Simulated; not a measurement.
# PbO (model cell, started as layered BN type): phonon inputs changed, part 2 of 2

Aim: a phonon run on PbO (model cell, started as layered BN type) at the usual settings, then tests of other inputs against it.

DFT PBEsol, scalar-relativistic, plane waves, PAW.

So far. Step 2 (Zone-centre response): Before it was imposed, the acoustic sum rule was missed by 2.5e-4 eV/Å² and the charge sum rule by 0.0096 e. Small misses are needed for a sound result but don't prove that mesh and cutoff are converged. The lowest optical mode is imaginary, 206.0i cm⁻¹, so the energy falls along it.

The structure was built from a prototype and need not be the compound's stable phase.

## Step 3: Test: a typed displacement of 0.08 Å

The change under test: a typed displacement of 0.08 Å. A short step drowns in force noise and a long one picks up anharmonic terms. Against the base run the input also has finite displacements, to which this key belongs, in place of linear response, in the unit cell, no field response and no Raman tensors.

Contents of input.yaml:

```yaml
crystal:
  lattice:
    - [4.2390597916, 2.965e-06, 0.0]
    - [-2.1195324636, 3.6711319852, 0.0]
    - [0.0, 0.0, 5.2433493857]
  atoms:
    - { symbol: Pb, position: [0.3333333333, 0.6666666667, 0.25] }
    - { symbol: Pb, position: [0.6666666667, 0.3333333333, 0.75] }
    - { symbol: O, position: [0.6666666667, 0.3333333333, 0.25] }
    - { symbol: O, position: [0.3333333333, 0.6666666667, 0.75] }
kpoints:
  mp_grid: { grid: [10, 10, 4] }
hamiltonian:
  xc: pbesol
scf:
  occupations: { method: fixed }
output:
  eigenvalues: true
phonons:
  method: fd
  supercell: [1, 1, 1]
  amplitude: 0.08
```

Started as:

```bash
$ dft run input.yaml --threads 4 --pin off --max-ram 7168MiB --backend cpu --events-out ev --progress --plain --runs-dir out
```

Numbers of over 12 decimals in the logs are rounded to 6 here.

The log of the run:

```text
[...]
Crystal: 4 atoms, lattice volume = 81.598 Å³
Basis set: ecut = 420 eV, 1595 PW (Γ), exchange–correlation on 60×60×72 points (8 copies of the dense FFT grid, shifted against one another)
Bands: 24, of which v1, the nominal top of the filled ones, is band 20 counted from 1 (19 counted from 0)
Symmetry: 24 space group operations
k-points: 42 of 400
[...]
SCF iter   1: F=—  HF=-24630.146968 eV  |F-HF|=—  |Δ(HF+E_count)|=         —  Δρ=1.95e-2  dr2=3.09e-1  ethr=1.77e-3  ⟨swp⟩=5.0  Hψ=3821  notcnv=0  defer=75
[...]
SCF iter   9: F=-24630.089394 eV  HF=-24630.089394 eV  |F-HF|=6.91e-11  |Δ(HF+E_count)|=  5.35e-10  Δρ=2.76e-7  dr2=8.08e-11  ethr=2.50e-12  ⟨swp⟩=7.3  Hψ=4965  notcnv=0
SCF 1 converged in 9 iterations: F = -24630.089394 eV  dr2 = 8.08e-11
[...]
Symmetry: 1 space group operations
k-points: 204 of 400 (time reversal used)
[...]
iter 1 solved again at ethr=4.42e-6 eV; its pass at ethr=3.10e-3 eV (dr2=1.77e-3 eV) is discarded
[...]
SCF iter  10: F=-24630.076484 eV  HF=-24630.076484 eV  |F-HF|=3.64e-12  |Δ(HF+E_count)|=  3.13e-10  Δρ=1.14e-7  dr2=1.31e-11  ethr=1.00e-12  ⟨swp⟩=5.1  Hψ=19513  notcnv=0
SCF 2 converged in 10 iterations: F = -24630.076484 eV  dr2 = 1.31e-11
[...]
SCF iter  10: F=-24630.084819 eV  HF=-24630.084819 eV  |F-HF|=7.28e-12  |Δ(HF+E_count)|=  4.40e-10  Δρ=1.22e-7  dr2=1.66e-11  ethr=1.00e-12  ⟨swp⟩=5.1  Hψ=19498  notcnv=0
SCF 3 converged in 10 iterations: F = -24630.084819 eV  dr2 = 1.66e-11
the harmonic batch is solved at displacements of 0.04 Å and a dr2 threshold of 1.0e-9 eV too, to whose constants those of the typed 0.08 Å and 1.0e-9 eV are held (scf.occupations.method, Limitations)
SCF iter   1: F=—  HF=-24630.146968 eV  |F-HF|=—  |Δ(HF+E_count)|=         —  Δρ=1.95e-2  dr2=3.09e-1  ethr=1.77e-3  ⟨swp⟩=5.0  Hψ=3821  notcnv=0  defer=75
[...]
SCF iter   9: F=-24630.089394 eV  HF=-24630.089394 eV  |F-HF|=6.91e-11  |Δ(HF+E_count)|=  5.35e-10  Δρ=2.76e-7  dr2=8.08e-11  ethr=2.50e-12  ⟨swp⟩=7.3  Hψ=4965  notcnv=0
SCF 4 converged in 9 iterations: F = -24630.089394 eV  dr2 = 8.08e-11
[...]
SCF iter   9: F=-24630.086175 eV  HF=-24630.086175 eV  |F-HF|=6.55e-11  |Δ(HF+E_count)|=   1.40e-9  Δρ=1.97e-7  dr2=5.11e-11  ethr=1.00e-12  ⟨swp⟩=3.9  Hψ=20937  notcnv=0
SCF 5 converged in 9 iterations: F = -24630.086175 eV  dr2 = 5.11e-11
[...]
SCF iter   9: F=-24630.088260 eV  HF=-24630.088260 eV  |F-HF|=8.37e-11  |Δ(HF+E_count)|=   2.63e-9  Δρ=2.42e-7  dr2=4.94e-11  ethr=1.00e-12  ⟨swp⟩=3.9  Hψ=21185  notcnv=0
SCF 6 converged in 9 iterations: F = -24630.088260 eV  dr2 = 4.94e-11
WARN: the harmonic batch is taken at displacements of 0.04 Å and a dr2 threshold of 1.0e-9 eV from here on, in place of the typed 0.08 Å and 1.0e-9 eV, a step that its levels, its solves or its constants may not bear out (scf.occupations.method, Limitations); of what is allowed (1 % of a squared frequency or a pattern's product, and what the solves leave) the two part by 2.23
[...]
SCF iter   1: F=—  HF=-24630.146968 eV  |F-HF|=—  |Δ(HF+E_count)|=         —  Δρ=1.95e-2  dr2=3.09e-1  ethr=1.77e-3  ⟨swp⟩=5.0  Hψ=3821  notcnv=0  defer=75
[...]
SCF iter   9: F=-24630.089394 eV  HF=-24630.089394 eV  |F-HF|=6.91e-11  |Δ(HF+E_count)|=  5.35e-10  Δρ=2.76e-7  dr2=8.08e-11  ethr=2.50e-12  ⟨swp⟩=7.3  Hψ=4965  notcnv=0
SCF 7 converged in 9 iterations: F = -24630.089394 eV  dr2 = 8.08e-11
[...]
SCF iter   9: F=-24630.088590 eV  HF=-24630.088590 eV  |F-HF|=2.18e-11  |Δ(HF+E_count)|=  1.35e-10  Δρ=1.15e-7  dr2=1.58e-11  ethr=1.00e-12  ⟨swp⟩=5.0  Hψ=17958  notcnv=0
SCF 8 converged in 9 iterations: F = -24630.088590 eV  dr2 = 1.58e-11
[...]
SCF iter   9: F=-24630.089111 eV  HF=-24630.089111 eV  |F-HF|=1.82e-11  |Δ(HF+E_count)|=  8.15e-10  Δρ=1.40e-7  dr2=1.67e-11  ethr=1.00e-12  ⟨swp⟩=5.5  Hψ=19691  notcnv=0
SCF 9 converged in 9 iterations: F = -24630.089111 eV  dr2 = 1.67e-11
the harmonic batch is taken at displacements of 0.02 Å and a dr2 threshold of 1.0e-9 eV from here on, in place of 0.04 Å and 1.0e-9 eV, a step that its levels, its solves or its constants may not bear out (scf.occupations.method, Limitations); of what is allowed (1 % of a squared frequency or a pattern's product, and what the solves leave) the two part by 0.53
SCF converged after 9 iterations
Free energy (F): -24630.089394 eV
[...]
Internal energy: -24630.089394 eV  (E = F + TS)
E sigma→0 (E₀):  -24630.089394 eV
Fermi energy:    8.604809 eV
[...]
--- Band table (eV; the first three rows and the last of 42) ---
  k-point 0: bands = [... 16 lower, 5.1597, 6.0098, 6.0327, 6.0327, 12.5038, 12.7613, 12.7613, 13.4563]
  k-point 1: bands = [... 16 lower, 5.3129, 5.9380, 5.9380, 6.6381, 12.0029, 12.6671, 12.6671, 13.1530]
  k-point 2: bands = [... 16 lower, 5.6542, 5.6542, 7.1234, 7.1234, 11.8540, 11.8540, 12.7256, 12.7256]
  k-point 41: bands = [... 16 lower, 6.3479, 6.3479, 8.6048, 8.6048, 9.8762, 9.8762, 11.9152, 11.9152]
--- Phonons: 2 displaced members + reference (amplitude 0.02 Å, Σ member SCF iterations 18) ---
  symmetry images taken by strict's conditions (phonons.symmetry_images: auto; settled by no image being taken that strict refuses)
  ASR residual: 2.917e-4 → 0.000e0 eV/Å²; symmetrization residual: 3.488e-4 eV/Å²
  largest component of a force at the reference: 3.0e-16 eV/Å
  ASR residual per site (eV/Å²): 2.92e-4 2.92e-4 1.83e-4 1.83e-4
[...]
density of states and harmonic sums: on the 17×17×12 q-mesh, interpolated from the force constants of a 1×1×1 supercell (no non-analytic term)
  largest difference from the sums on the solved wave vectors: F 6.52e-1 eV, S 9.10e-4 and C_V 2.59e-4 eV/K
  zero-point energy: 0.080655 eV/cell   skipped modes (ω ≤ 0): 465, of them read as no rigid motion or as one in doubt: 462 (2.000e0 modes/cell left out, lowest -205.84 cm⁻¹)   left out of the sums: 1.67e-1 of the cell's modes: C_V's classical limit lies that fraction below 3 k_B per atom; for a crystal, a wire or a layer, F and S can be off by more, and a phonons.interpolated_qmesh denser along its periods is the remedy for the sampling
```

Run time: 1.8 min. Hardware: 4 threads of Arm Neoverse N1, shared host; peak memory 0.6 GiB; 7.2 min of CPU time.

This step gave:

| Quantity | Value |
| --- | --- |
| sum-rule residual before enforcement | 2.92e-4 eV/Å² |
| highest optical mode at the zone centre (no LO-TO term) | 247.5 cm⁻¹ |
| lowest optical zone-centre mode | -205.8 cm⁻¹ |

Without the LO-TO term. Patterns of degenerate modes are one choice out of their space. The modes at Γ (shares of kinetic energy by element, %) (negative means imaginary):

```csv
mode,frequency (cm⁻¹),symmetry,Pb %,O %
1,-205.8,B1g,3,97
2,-127.6,A2u,7,93
3,0.0,acoustic,93,7
4,0.0,acoustic,93,7
5,0.0,acoustic,93,7
6,57.9,E2g,90,10
7,57.9,E2g,90,10
8,102.2,B1g,97,3
9,217.9,E2g,10,90
10,217.9,E2g,10,90
11,247.5,E1u,7,93
12,247.5,E1u,7,93
```

With finite displacements and a typed displacement of 0.08 Å in place of linear response, the modes at Γ move by up to 0.1 cm⁻¹. The program judged the typed step too long and went on with 0.02 Å, as its log says.

## Step 4: Results

| Item | Value |
| --- | --- |
| highest optical mode at the zone centre (no LO-TO term), base | 247 cm⁻¹ |
| lowest optical zone-centre mode, base | -206 cm⁻¹ |
| highest optical mode at the zone centre (no LO-TO term), a typed displacement of 0.08 Å | 248 cm⁻¹ |
| lowest optical zone-centre mode, a typed displacement of 0.08 Å | -206 cm⁻¹ |

With finite displacements and a typed displacement of 0.08 Å in place of linear response, the modes at Γ move by up to 0.1 cm⁻¹. The program judged the typed step too long and went on with 0.02 Å, as its log says. The base run itself has imaginary modes: it ran to its end, but the structure is not a minimum. With the field response the log warns that the k mesh is coarse for the force constants too, so the frequencies may not be converged. Spin-orbit coupling is left out, which can matter for the heavy elements here. The starting cell was built on a prototype and not taken from a measurement, so the phase need not exist. These are harmonic frequencies at zero temperature: anharmonic shifts, linewidths and thermal expansion are left out.

[Logs are printed without paths, hosts, clocks, repeated set-up lines and the standing remarks that a program may print on its own settings, such as how far it seeks lower states.]

[Hosts, paths, dates, database ids (printed as entryN), source tags and the programs' standing remarks are cut or masked in the printed files.]
